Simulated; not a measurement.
**Barriers and T(E) in SiC/GaN/TiC**

Aim: where the metal's Fermi level sits in the semiconductor's gap in SiC/GaN/TiC, and what the stack passes. The semiconductor is SiC zinc blende(111), undoped, with its far face capped by hydrogen, and the metal is TiC rock salt(111), with GaN zinc blende(111) between them (whole bilayers). After relaxation the nearest pair at the metal is Ti–Ga at 3.01 Å, at a slant. The common net has a side of 3.097 Å, which strains the semiconductor by +0.0 %, the layer between by -3.7 % and the metal by +1.1 %, against typed lattice constants near PBE's. The first steps treat the bulk crystals alone.

Program: an electronic-structure code. Level of theory: PBE DFT, plane waves, PAW files, in the first sound run; inputs show where later runs differ. Results are calculated unless marked as measured.

Report form: the programs' logs are mostly left out.

## (1) The starting structure

Symmetry: F-43m, No. 216, cubic system. Conventional cell: a = 4.380 Å, b = 4.380 Å, c = 4.380 Å, α = 90.00°, β = 90.00°, γ = 90.00°. Si has 4 C at 1.90 Å nearest. C has 4 Si at 1.90 Å nearest. Farther neighbours are not listed.

## (2) The strained electrode, electrode SiC zinc blende(111)

The electrode is held to the junction's net and relaxed along the normal; its spacing is used for the ideal lead layers.

File input.yaml:

```yaml
crystal:
  lattice:
    - [3.097, 0.0, 0.0]
    - [-1.5485, 2.6820806755, 0.0]
    - [0.0, 0.0, 7.5866014998]
  atoms:
    - { symbol: Si, position: [0.0, 0.0, 0.0] }
    - { symbol: C, position: [0.0, 0.0, 0.25] }
    - { symbol: Si, position: [0.3333333333, 0.6666666667, 0.3333333333] }
    - { symbol: C, position: [0.3333333333, 0.6666666667, 0.5833333333] }
    - { symbol: Si, position: [0.6666666667, 0.3333333333, 0.6666666667] }
    - { symbol: C, position: [0.6666666667, 0.3333333333, 0.9166666667] }
kpoints:
  mp_grid: { grid: [12, 12, 4] }
scf:
  occupations: { method: fermi_dirac, width: 0.1 }
  max_iter: 150
hamiltonian:
  xc: pbe
relax:
  f_tol: 0.01
  max_steps: 40
  cell: { fix: [a, b, angles] }
```

Started as:

```
dft run input.yaml --threads 4 --pin off --max-ram 16384MiB --backend cpu --events-out ev --progress --plain --runs-dir out
```

It took 5.6 s on 4 threads of Arm Neoverse V2, shared host; peak memory 0.42 GiB; 20 s of CPU time.

Little changed from the start: no atom moved by 0.005 Å and no cell edge by 0.1 %.

This step gave:

- free energy: -2661.4807 eV
- Fermi energy: 10.07 eV
- pressure: -0.01165 GPa

## (3) Layer spacing of the electrode, electrode TiC rock salt(111)

System of this step: TiC. Symmetry: R-3m, No. 166, trigonal system. The conventional cell has a = 3.097 Å, b = 3.097 Å, c = 7.439 Å, α = 90.00°, β = 90.00°, γ = 120.00°. Nearest to Ti lie 6 C at 2.18 Å. C has 6 Ti at 2.18 Å nearest. Farther neighbours are not listed.

input.yaml, the sections that differ from step 2:

```yaml
crystal:
  lattice:
    - [3.097, 0.0, 0.0]
    - [-1.5485, 2.6820806755, 0.0]
    - [0.0, 0.0, 7.4393771811]
  atoms:
    - { symbol: Ti, position: [0.0, 0.0, 0.0] }
    - { symbol: C, position: [0.3333333333, 0.6666666667, 0.1666666667] }
    - { symbol: Ti, position: [0.6666666667, 0.3333333333, 0.3333333333] }
    - { symbol: C, position: [0.0, 0.0, 0.5] }
    - { symbol: Ti, position: [0.3333333333, 0.6666666667, 0.6666666667] }
    - { symbol: C, position: [0.6666666667, 0.3333333333, 0.8333333333] }
# kpoints, scf, hamiltonian, relax: as in step 2
```

Elapsed: 5.2 s, on 4 threads; peak memory 0.43 GiB.

Step by step:

| step | energy less that of the first step (eV) | largest force component (eV/Å) | pressure (GPa) | volume (Å³) |
| --- | --- | --- | --- | --- |
| 1 | 0.0000 | 0.0000 | -3.08 | 61.79 |
| 2 | -0.0002 | 0.0000 | -3.86 | 62.00 |
| 3 | -0.0003 | 0.0000 | -3.68 | 61.95 |
| 4* | -0.0006 | 0.0000 | -3.68 | 61.95 |

Relaxation steps marked * repeat the geometry before them on a plane-wave basis chosen anew for their cell, so energy and pressure can jump there.

Forces are held to the 36 operations that the run works with; a distortion that breaks them can't arise in this run.

| conventional cell, symmetrised | before | after | change |
| --- | --- | --- | --- |
| a (Å) | 3.097 | 3.097 | -0.0 % |
| b (Å) | 3.097 | 3.097 | -0.0 % |
| c (Å) | 7.439 | 7.458 | +0.3 % |
| volume (Å³/atom) | 10.30 | 10.33 | +0.3 % |

Final coordinates:

```xyz
6
Lattice="3.0970 0.0000 0.0000 -1.5485 2.6821 0.0000 0.0000 0.0000 7.4583" Properties=species:S:1:pos:R:3 pbc="T T T"
Ti    0.0000    0.0000    0.0000
C     0.0000    1.7881    1.2430
Ti    1.5485    0.8940    2.4861
C     0.0000    0.0000    3.7291
Ti    0.0000    1.7881    4.9722
C     1.5485    0.8940    6.2152
```

Numbers from this step:

```yaml
free_energy: -8256.8080 eV
fermi_energy: 14.44 eV
pressure: -3.678 GPa
```

## (4) Relaxing the interfaces

System of this step: SiC/GaN/TiC. The cell holds 18 atoms: 5 C, 3 Si, 3 N, 3 Ga, 3 Ti and 1 H. Cell: a = 3.097 Å, b = 3.097 Å, c = 36.830 Å, α = 90.0°, β = 90.0°, γ = 120.0°. Vacuum lies along c.

The bonds at the contact set its dipole, and with it the barrier heights, so the interface is relaxed first in a short slab. The dipole correction removes the field between the unlike outer faces.

File input.yaml:

```yaml
crystal:
  lattice:
    - [3.097, 0.0, 0.0]
    - [-1.5485, 2.6820806755, 0.0]
    - [0.0, 0.0, 36.8298508455]
  atoms:
    - { symbol: C, position: [0.0, 0.0, 0.2172151072] }
    - { symbol: Si, position: [0.33333333, 0.66666667, 0.234380987] }
    - { symbol: C, position: [0.33333333, 0.66666667, 0.2858786263] }
    - { symbol: Si, position: [0.66666667, 0.33333333, 0.3030445061] }
    - { symbol: C, position: [0.66666667, 0.33333333, 0.3545421454] }
    - { symbol: Si, position: [0.0, 0.0, 0.3717080252] }
    - { symbol: "N", position: [0.0, 0.0, 0.4224820565] }
    - { symbol: Ga, position: [0.33333333, 0.66666667, 0.4407805381] }
    - { symbol: "N", position: [0.33333333, 0.66666667, 0.4956759829] }
    - { symbol: Ga, position: [0.66666667, 0.33333333, 0.5139744646] }
    - { symbol: "N", position: [0.66666667, 0.33333333, 0.5688699094] }
    - { symbol: Ga, position: [0.0, 0.0, 0.587168391] }
    - { symbol: Ti, position: [0.33333333, 0.66666667, 0.6481228001] }
    - { symbol: C, position: [0.66666667, 0.33333333, 0.6817883233] }
    - { symbol: Ti, position: [0.0, 0.0, 0.7154538465] }
    - { symbol: C, position: [0.33333333, 0.66666667, 0.7491193696] }
    - { symbol: Ti, position: [0.66666667, 0.33333333, 0.7827848928] }
    - { symbol: H, position: [0.0, 0.0, 0.18734803] }
kpoints:
  mp_grid: { grid: [8, 8, 1] }
scf:
  occupations: { method: fermi_dirac, width: 0.1 }
  max_iter: 150
hamiltonian:
  xc: pbe
efield:
  axis: 3
  dipole_correction: true
relax:
  f_tol: 0.04
  max_steps: 60
output:
  forces: true
```

Elapsed: 40 s, on 4 threads; peak memory 0.97 GiB; 2.5 min of CPU time.

This run has no spin polarisation although its electron count is odd.

Step by step:

| step | energy less that of the first step (eV) | largest force component (eV/Å) |
| --- | --- | --- |
| 1 | 0.0000 | 2.7193 |
| 2 | -0.7500 | 1.3311 |
| 3 | -0.9462 | 0.7763 |
| 4 | -0.9635 | 0.2862 |
| 5 | -0.9661 | 0.0609 |
| 6 | -0.9662 | 0.0245 |

Forces are held to the 6 operations that the run works with; a distortion that breaks them can't arise in this run.

The atoms that moved most (Å):

| atom | dx | dy | dz | length |
| --- | --- | --- | --- | --- |
| Ti13 | 0.000 | 0.000 | 0.212 | 0.212 |
| C16 | 0.000 | 0.000 | 0.150 | 0.150 |
| N11 | 0.000 | 0.000 | -0.139 | 0.139 |
| N9 | 0.000 | 0.000 | -0.129 | 0.129 |
| N7 | 0.000 | 0.000 | -0.118 | 0.118 |
| Ti17 | 0.000 | 0.000 | -0.087 | 0.087 |
| Ti15 | 0.000 | 0.000 | 0.062 | 0.062 |
| C1 | 0.000 | 0.000 | 0.034 | 0.034 |

This step gave:

- free energy: -23184.8249 eV
- Fermi energy: 6.568 eV

The largest force component on a free atom ends at 0.025 eV/Å. At one or more of this run's solves the program warned of density in the dipole ramp over its bound, where dipole, forces and levels can be off.

## (5) T(E) from the semiconductor into the metal, atomic planes in the barrier 4, gap between the electrodes 7.73 Å

This step: PBE DFT, plane waves, PAW files; ballistic transmission by layer matching between semi-infinite leads.

System of this step: SiC/GaN/TiC. The cell holds 33 atoms: 14 C, 7 Si, 2 N, 2 Ga, 7 Ti and 1 H. Its edges and angles: a = 3.097 Å, b = 3.097 Å, c = 54.625 Å, α = 90.0°, β = 90.0°, γ = 120.0°. Regions: left electrode, 14 atoms (7 C and 7 Si); barrier, 4 atoms (2 N and 2 Ga); right electrode, 14 atoms (7 Ti and 7 C). Vacuum lies along c.

The semiconductor is one lead and the metal the other. The lead's open channels mark its band edges against the Fermi level.

File input.yaml:

```yaml
crystal:
  lattice:
    - [3.097, 0.0, 0.0]
    - [-1.5485, 2.6820806755, 0.0]
    - [0.0, 0.0, 54.6245527421]
  atoms:
    - { symbol: C, position: [0.66666667, 0.33333333, 0.148284967] }
    - { symbol: Si, position: [0.0, 0.0, 0.1598568573] }
    - { symbol: C, position: [0.0, 0.0, 0.1945768322] }
    - { symbol: Si, position: [0.33333333, 0.66666667, 0.2061487225] }
    - { symbol: C, position: [0.33333333, 0.66666667, 0.2408686973] }
    - { symbol: Si, position: [0.66666667, 0.33333333, 0.2524405877] }
    - { symbol: C, position: [0.66666667, 0.33333333, 0.2871605625] }
    - { symbol: Si, position: [0.0, 0.0, 0.2987324529] }
    - { symbol: C, position: [0.0, 0.0, 0.3334524277] }
    - { symbol: Si, position: [0.33333333, 0.66666667, 0.345024318] }
    - { symbol: C, position: [0.33333333, 0.66666667, 0.3797442929] }
    - { symbol: Si, position: [0.66666667, 0.33333333, 0.3913161832] }
    - { symbol: C, position: [0.66666667, 0.33333333, 0.4262440454] }
    - { symbol: Si, position: [0.0, 0.0, 0.4372879881] }
    - { symbol: "N", position: [0.0, 0.0, 0.4698862842] }
    - { symbol: Ga, position: [0.33333333, 0.66666667, 0.4843344925] }
    - { symbol: "N", position: [0.33333333, 0.66666667, 0.5190287257] }
    - { symbol: Ga, position: [0.66666667, 0.33333333, 0.5345246678] }
    - { symbol: Ti, position: [0.0, 0.0, 0.5788756482] }
    - { symbol: C, position: [0.33333333, 0.66666667, 0.5980641775] }
    - { symbol: Ti, position: [0.66666667, 0.33333333, 0.6215340628] }
    - { symbol: C, position: [0.0, 0.0, 0.6442902841] }
    - { symbol: Ti, position: [0.33333333, 0.66666667, 0.6670465055] }
    - { symbol: C, position: [0.66666667, 0.33333333, 0.6898027268] }
    - { symbol: Ti, position: [0.0, 0.0, 0.7125589482] }
    - { symbol: C, position: [0.33333333, 0.66666667, 0.7353151695] }
    - { symbol: Ti, position: [0.66666667, 0.33333333, 0.7580713909] }
    - { symbol: C, position: [0.0, 0.0, 0.7808276123] }
    - { symbol: Ti, position: [0.33333333, 0.66666667, 0.8035838336] }
    - { symbol: C, position: [0.66666667, 0.33333333, 0.826340055] }
    - { symbol: Ti, position: [0.0, 0.0, 0.8490962763] }
    - { symbol: C, position: [0.33333333, 0.66666667, 0.8718524977] }
    - { symbol: H, position: [0.66666667, 0.33333333, 0.1281475023] }
kpoints:
  mp_grid: { grid: [12, 12, 1] }
scf:
  occupations: { method: fermi_dirac, width: 0.1 }
  max_iter: 150
hamiltonian:
  xc: pbe
efield:
  axis: 3
  dipole_correction: true
output:
  transmission:
    kmesh: [18, 18]
    e_range: [-2.5, 2.5]
    de: 0.05
    leads: [[5, 7], [25, 27]]
  dos: { projected: true, e_range: [-6, 5], de: 0.05 }
  write_potential: true
  write_density: true
  volumetric_format: npy
  elf: true
```

The job ended after 2.4 min (4 threads; peak memory 2.4 GiB; 9.4 min of CPU time).

Numbers from this step:

```
free energy                                         : -33823.0374 eV
Fermi energy                                        : 8.132 eV
level to which the leads are filled                 : 0 eV from the Fermi level
transmission at the Fermi level (a spin, zone mean) : 0.001645
channels of the lower lead                          : 0.02778
channels of the upper lead                          : 0.4352
potential step in the lower lead                    : 90.3 meV
potential step in the upper lead                    : 42.4 meV
```

One spin. Transmission, zone mean against energy, zero at the Fermi level:

| energy (eV) | transmission, zone mean |
| --- | --- |
| -2.50 | 0.0260 |
| -2.35 | 0.0241 |
| -2.25 | 0.0543 |
| -2.15 | 0.0352 |
| -2.00 | 0.0216 |
| -1.80 | 0.0539 |
| -1.65 | 0.0227 |
| -1.45 | 0 |
| -1.30 | 0 |
| -1.10 | 0 |
| -0.95 | 0 |
| -0.80 | 0 |
| -0.60 | 0 |
| -0.45 | 0 |
| -0.25 | 0 |
| -0.10 | 0 |
| 0.00 | 0.00165 |
| 0.10 | 0.00619 |
| 0.25 | 0.00808 |
| 0.45 | 0.0436 |
| 0.60 | 0.108 |
| 0.70 | 0.143 |
| 0.80 | 0.134 |
| 0.95 | 0.0702 |
| 1.10 | 0.0377 |
| 1.30 | 0.0221 |
| 1.45 | 0.0164 |
| 1.65 | 0.0177 |
| 1.80 | 0.0249 |
| 2.00 | 0.0546 |
| 2.15 | 0.0837 |
| 2.30 | 0.114 |
| 2.35 | 0.104 |
| 2.50 | 0.0899 |

One spin. Open channels, zone mean against energy, zero at the Fermi level:

| energy (eV) | lower lead | upper lead |
| --- | --- | --- |
| -2.50 | 0.972 | 1.73 |
| -2.35 | 0.75 | 2.16 |
| -2.25 | 0.676 | 2.14 |
| -2.10 | 0.528 | 2.03 |
| -1.95 | 0.435 | 1.86 |
| -1.80 | 0.287 | 1.73 |
| -1.70 | 0.157 | 1.71 |
| -1.55 | 0.0648 | 1.44 |
| -1.40 | 0 | 1.31 |
| -1.30 | 0 | 1.30 |
| -1.15 | 0 | 1.09 |
| -1.00 | 0 | 0.981 |
| -0.90 | 0 | 0.944 |
| -0.75 | 0 | 0.796 |
| -0.60 | 0 | 0.685 |
| -0.45 | 0 | 0.537 |
| -0.35 | 0 | 0.352 |
| -0.20 | 0 | 0.333 |
| -0.05 | 0.00926 | 0.324 |
| 0.00 | 0.0278 | 0.435 |
| 0.05 | 0.0278 | 0.426 |
| 0.20 | 0.0648 | 0.444 |
| 0.35 | 0.120 | 0.593 |
| 0.45 | 0.120 | 0.611 |
| 0.60 | 0.176 | 0.648 |
| 0.75 | 0.176 | 0.827 |
| 0.90 | 0.213 | 0.935 |
| 1.00 | 0.306 | 0.910 |
| 1.15 | 0.306 | 1.00 |
| 1.30 | 0.343 | 1.08 |
| 1.40 | 0.361 | 1.15 |
| 1.55 | 0.472 | 1.23 |
| 1.70 | 0.528 | 1.30 |
| 1.80 | 0.528 | 1.34 |
| 1.95 | 0.602 | 1.38 |
| 2.10 | 0.639 | 1.38 |
| 2.25 | 0.676 | 1.62 |
| 2.35 | 0.806 | 1.56 |
| 2.50 | 0.898 | 1.78 |

Transmission over k1 and k2. At 0.0000 eV from the Fermi level.

Ten even steps from '_' (0.0000) to '@' (0.0888):
```
__@@______________@@________________
____________________________________
____________________________________
____________________________________
____________________________________
____________________________________
____________________________________
____________________________________
__@@______________________________@@
____________________________________
____________________________________
____________________________________
____________________________________
____________________________________
____________________________________
____________________________________
__________________@@______________@@
____________________________________
```
Columns: k1 (b1) from -0.5 to 0.444; rows upwards: k2 (b2) from -0.5 to 0.444.

Projected DOS an atom over height of the atomic layer and energy from the Fermi level. Layers: H C Si C Si C Si C Si C Si C Si C Si N Ga N Ga Ti C Ti C Ti C Ti C Ti C Ti C Ti C; projections on atoms miss part of the total, and the computed bands can run out at the top of the range; a column is the mean of 3 neighbouring layers, the last of those left over.

Values in states/eV, 22 rows by 11 columns, each cell a mean:
```
0.03 0.03 0.04 0.04 0.06 0.08 0.21 0.13 0.09 0.12 0.05
0.23 0.25 0.30 0.23 0.27 0.17 0.49 0.38 0.29 0.30 0.24
0.26 0.28 0.31 0.27 0.43 0.36 0.72 1.74 1.44 2.04 1.76
0.23 0.29 0.42 0.31 0.32 0.29 0.48 1.28 0.71 1.10 0.66
0.18 0.14 0.15 0.18 0.24 0.22 0.55 1.86 1.00 1.84 0.89
0.11 0.13 0.15 0.12 0.16 0.11 0.78 0.99 0.63 0.89 0.47
0.05 0.11 0.12 0.13 0.16 0.05 0.49 0.73 0.36 0.74 0.35
0.02 0.07 0.08 0.08 0.09 0.03 0.40 0.39 0.37 0.49 0.24
0.01 0.04 0.05 0.05 0.06 0.10 0.90 0.38 0.21 0.29 0.27
0.00 0.01 0.02 0.03 0.04 0.03 0.33 0.21 0.14 0.26 0.90
0.00 0.00 0.00 0.01 0.01 0.01 0.30 0.26 0.17 0.16 0.48
0.00 0.00 0.00 0.00 0.00 0.00 0.06 0.19 0.28 0.23 0.74
0.02 0.01 0.00 0.00 0.01 0.32 0.79 0.42 0.43 0.43 0.56
0.13 0.15 0.09 0.09 0.02 0.32 0.33 0.66 0.68 0.61 0.78
0.21 0.37 0.26 0.33 0.12 0.35 0.36 1.05 1.23 1.17 0.82
0.32 0.64 0.42 0.55 0.26 0.47 1.08 1.20 1.15 1.18 0.93
0.33 0.61 0.39 0.62 0.38 0.49 0.63 0.55 0.66 0.49 0.53
0.33 0.64 0.49 0.62 0.49 0.64 0.50 0.53 0.58 0.57 0.38
0.34 0.65 0.51 0.58 0.43 0.73 0.48 0.42 0.54 0.49 0.31
0.30 0.57 0.45 0.61 0.47 0.57 0.39 0.31 0.26 0.28 0.13
0.32 0.42 0.32 0.46 0.42 0.39 0.16 0.17 0.14 0.13 0.04
0.37 0.34 0.36 0.38 0.34 0.41 0.12 0.04 0.03 0.02 0.00
```
Columns: height of the atomic layer (Å) from 7.94 to 46.4 (not evenly spaced); rows upwards: energy from the Fermi level (eV) from -6 to 5.

ELF in the ca plane at fractional y = 0.333, with atoms of C and Si and Ga and Ti and H within 0.2 Å of it. It is the smooth field of the valence electrons, not physical close to the nuclei.

Ten even steps from '0' (0.02) to '9' (0.91), each cell a mean:
```
31134541135775457789731133211113321235521124
30001110013321599657730000000001100025852222
30000000012123599305730000000001101025874222
30001110024432488668730001100011210125852223
31245642136875456789731233211123322235521124
33579973346786212467523565321245652223101125
34689984346775200244324676321246763111001235
33478973246886213577522465321235642223201125
```
Columns run along c (16.0 Å, from fractional 0.31 to 0.60 of the cell), rows up along a (3.1 Å). Atoms in or near the plane, at fractional coordinates: Si at (0.39, 0.67), C at (0.43, 0.67), Ga at (0.53, 0.67).

Valence density in the ca plane at fractional y = 0.333, with atoms of C and Si and Ga and Ti and H within 0.2 Å of it. It is the smooth field of the valence electrons, not physical close to the nuclei.

Ten steps, logarithmic in the rise over the least value, from '0' (0 e/Å³) to '9' (36 e/Å³), each cell a mean:
```
01100001111111222100000000000122110000001112
00000001100122332100000000000267511000000135
00000000000123333100000000001389721000000146
00000001110122332100000000000256411000000135
01100001111111222100001000001122100000011112
12110011111000111000111110001110000001111110
22211011110000011001122210011110000001222110
12110011111000111100111110001111000001111111
```
Columns run along c (16.0 Å, from fractional 0.33 to 0.62 of the cell), rows up along a (3.1 Å). Atoms in or near the plane, at fractional coordinates: Si at (0.39, 0.67), C at (0.43, 0.67), Ga at (0.53, 0.67), Ti at (0.62, 0.67).

Electrostatic potential energy in the ca plane at fractional y = 0.333, with atoms of C and Si and Ga and Ti and H within 0.2 Å of it. With pseudopotentials it is smooth inside the atoms' cores, unlike the true potential.

Values in eV, 5 rows by 16 columns, each cell a mean:
```
  8   8   4 -22   0 -10   6   9   7   9   2 -11   5   7   7  -8
 10   9  -3 -37 -13 -36   5  10   8   9  -4 -14   2  10   9 -18
  8   7   3 -23   0 -11   6   9   6   8   2 -11   5   7   7  -8
  2   3   7   5   8   3   2   7  -1   6   8   6   8  -1   2   6
  2   3   8   5   8   3   1   7  -1   7   8   6   8  -1   2   6
```
Columns run along c (16.0 Å, from fractional 0.33 to 0.62 of the cell; values clipped at the 3rd and 97th percentile), rows up along a (3.1 Å). Atoms in or near the plane, at fractional coordinates: Si at (0.39, 0.67), C at (0.43, 0.67), Ga at (0.53, 0.67), Ti at (0.62, 0.67).

The semiconductor's channels close between -1.55 and -0.10 eV. In the worse lead the potential repeats within 90 meV, which the program flags as too much for a lead, so a field runs through the lead, as a polar stacking gives, or the lead is short. At one or more of this run's solves the program warned of density in the dipole ramp over its bound, where dipole, forces and levels can be off.

(Continued in part 2 of 3.)

[Logs are printed without paths, hosts, clocks, repeated set-up lines and the standing remarks that a program may print on its own settings, such as how far it seeks lower states.]

[Hosts, paths, dates, database ids (printed as entryN), source tags and the programs' standing remarks are cut or masked in the printed files.]
